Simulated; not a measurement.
# SnGe monolayer: energy less the reference against strain, fitted and tested on a withheld row

System: SnGe monolayer, 1 Ge and 1 Sn in the cell. From the study “SnGe monolayer under uniaxial strain along a, the zigzag direction, with the width clamped”.

Method: DFT PBEsol, scalar-relativistic, plane waves, PAW; PAW set soft_1. Settings shared by all rows: cutoff 420 eV, 9×9×1 k-mesh, Gaussian occupations, smearing width 0.01 eV. The width is clamped, so the contraction across the strain that a free sheet shows is left out. At strain (%) 5 the gap on the mesh is under 0.05 eV, where mesh and smearing no longer suit, so this member is left out. Spin-orbit coupling is left out, which can matter for the heavy elements here. The starting cell was built on a prototype and not taken from a measurement. The PAW files were made for PBE; the program adapts parts of them to the functional of the run, but their partial waves stay those of PBE, an approximation that was not tested in this session.

Energies are extrapolated to zero smearing, and E0 is that at rest; members with a gap under 0.05 eV are left out; the cell is clamped and the atoms are relaxed; all runs use 9×9×1 k points and Gaussian smearing of 0.01 eV.

Computed values, one withheld:

| strain (%) | energy less the reference (meV/atom) |
| --- | --- |
| -3 | 9.51 |
| -2 | ? |
| -1 | 1.02 |
| 0 | 0.00 |
| 1 | 0.98 |
| 2 | 3.86 |
| 3 | 8.53 |
| 4 | 14.88 |

**Question.** Fit the rows given and predict the energy less the reference at strain = -2 %.

**Law.** Counted from rest, the energy starts with the square of the strain, and a cubic term holds the first anharmonic part. In symbols, E = c2 x² + c3 x³, x in %, with energy less the reference in meV/atom.

**Fit.** Least squares on 6 rows gives c2 = 1.0023 and c3 = -0.018095.

| strain (%) | computed | fit | computed − fit |
| --- | --- | --- | --- |
| -3 | 9.51 | 9.509 | 0.001 |
| -1 | 1.02 | 1.020 | 0.000 |
| 1 | 0.98 | 0.984 | -0.004 |
| 2 | 3.86 | 3.864 | -0.004 |
| 3 | 8.53 | 8.532 | -0.002 |
| 4 | 14.88 | 14.879 | 0.001 |

The cubic term is negative, so stretching costs less than compression of the same size.

**Prediction.** At strain = -2 % the law predicts 4.154 meV/atom. The computed value is 4.16 meV/atom, within one unit of its last digit of the prediction. The row lies between fitted rows, so this is an interpolation. The miss is of the size of the rounding of the printed values.

Measured cost of this study's runs, whether or not they are used above (PBEsol, SnGe, 2 atoms, k-mesh 9×9×1, cutoff 420 eV), all on 4 threads of Arm Neoverse V1, shared host:

| run | runs | wall time |
| --- | --- | --- |
| cell relaxation | 2 | 11 to 16 s each |
| DFPT phonons | 8 | 26 to 44 s each |
| relaxation of atoms | 7 | 20 to 23 s each |

[Hosts, paths, dates, database ids (printed as entryN), source tags and the programs' standing remarks are cut or masked in the printed files.]
